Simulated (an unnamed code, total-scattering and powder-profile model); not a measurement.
# Reading a pair distribution function

The sample is crystalline KNiBr3. G(r) = 4πr[ρ(r) − ρ₀] is calculated in real space: each pair gives a Gaussian of variance (Ui + Uj)(1 − δ₂/r² + Qbroad²r²) and weight bi bj/⟨b⟩², damped by exp(−(Qdamp r)²/2) and cut at Qmax. Settings: neutron weights, Uiso Br 0.0047, Ni 0.0044, K 0.0057 Å², Qmax 35 Å⁻¹, Qdamp 0.02 Å⁻¹, Qbroad 0.02 Å⁻¹, δ₂ 0 Å², r up to 12.0 Å.

r in Å, G in Å⁻²: 0.90 -0.5, 1.00 -0.5, 1.10 -0.6, 1.20 -0.6, 1.30 -0.7, 1.40 -0.7, 1.50 -0.8, 1.60 -0.8, 1.70 -0.9, 1.80 -0.9, 1.90 -1.0, 2.00 -1.0, 2.10 -1.1, 2.20 -1.1, 2.30 -0.2, 2.40 2.9, 2.50 4.6, 2.60 1.5, 2.70 -0.9, 2.80 -1.4, 2.90 -1.5, 3.00 -1.5, 3.10 -1.6, 3.20 -1.6, 3.30 -0.8, 3.40 2.7, 3.50 6.4, 3.60 3.7, 3.70 -0.6, 3.80 -1.8, 3.90 -2.0, 4.00 -2.0, 4.10 -1.8, 4.20 -0.7, 4.30 0.1, 4.40 -0.8, 4.50 -2.0, 4.60 -2.3, 4.70 -2.3, 4.80 -1.2, 4.90 1.8, 5.00 2.5, 5.10 -0.6, 5.20 -2.4, 5.30 -2.3, 5.40 0.3, 5.50 6.4, 5.60 6.4, 5.70 0.2, 5.80 -2.4, 5.90 -1.2, 6.00 3.8, 6.10 6.2, 6.20 1.4, 6.30 -2.4, 6.40 -3.2, 6.50 -3.3, 6.60 -3.4, 6.70 -3.4, 6.80 -2.9, 6.90 0.0, 7.00 3.9, 7.10 1.9, 7.20 -1.9, 7.30 -0.5, 7.40 4.9, 7.50 4.6, 7.60 -0.8, 7.70 -1.2, 7.80 2.5, 7.90 2.4, 8.00 -1.5, 8.10 -2.2, 8.20 -0.7, 8.30 -1.3, 8.40 -2.8, 8.50 -1.7, 8.60 -0.2, 8.70 -1.8, 8.80 -2.0, 8.90 1.2, 9.00 1.3, 9.10 -0.5, 9.20 3.9, 9.30 7.4, 9.40 1.8, 9.50 -3.5, 9.60 -4.7, 9.70 -4.7, 9.80 -3.8, 9.90 -2.4, 10.00 -2.4, 10.10 -0.2, 10.20 5.4, 10.30 4.3, 10.40 0.8, 10.50 2.6, 10.60 1.3, 10.70 -2.0, 10.80 -2.4, 10.90 -2.3, 11.00 0.6, 11.10 4.0, 11.20 2.0, 11.30 3.0, 11.40 4.3, 11.50 0.4, 11.60 -0.7, 11.70 -1.7, 11.80 -4.5

Q: Which pairs make the first peaks, at what distances and how many?

| maximum (Å) | G (Å⁻²) | heaviest pairs near it |
| --- | --- | --- |
| 2.48 | 4.7 | Br–Ni 2.482 Å, 2 per Br on average |
| 3.51 | 6.5 | Br–Br 3.510 Å, 8 per Br on average; Br–K 3.510 Å, 4 per Br on average |
| 4.30 | 0.1 | Ni–K 4.299 Å, 8 per Ni on average |

Weights bi bj/⟨b⟩² an atom pair: Br–Br 0.98, Br–Ni 1.48, Br–K 0.53, Ni–Ni 2.25, Ni–K 0.80, K–K 0.29.

Below the shortest distance G follows −4πρ₀r with ρ₀ = 0.0409 Å⁻³, a slope of -0.514 Å⁻³. The cut at Qmax adds ripples of period 2π/Qmax = 0.18 Å.

The structure:

Space group P4mm (no. 99), a = 4.9643 Å, c = 4.9646 Å.

```csv
site,atom,x,y,z
1a,Br,0,0,0.0022
2c,Br,1/2,0,0.5021
1a,Ni,0,0,0.5022
1b,K,1/2,1/2,0.0020
```

A made-up structure: cell and coordinates come from a PBEsol relaxation of a made-up starting structure.

The run (unnamed code, cell relaxation, PBEsol, spin-polarised, KNiBr3, 5 atoms, k-mesh 5×5×5, cutoff 420 eV) took 70 s on 4 threads of Arm Neoverse V1, shared host.

[Logs are printed without paths, hosts, clocks, repeated set-up lines and the standing remarks that a program may print on its own settings, such as how far it seeks lower states.]

[A formula made up here can match a known compound.]
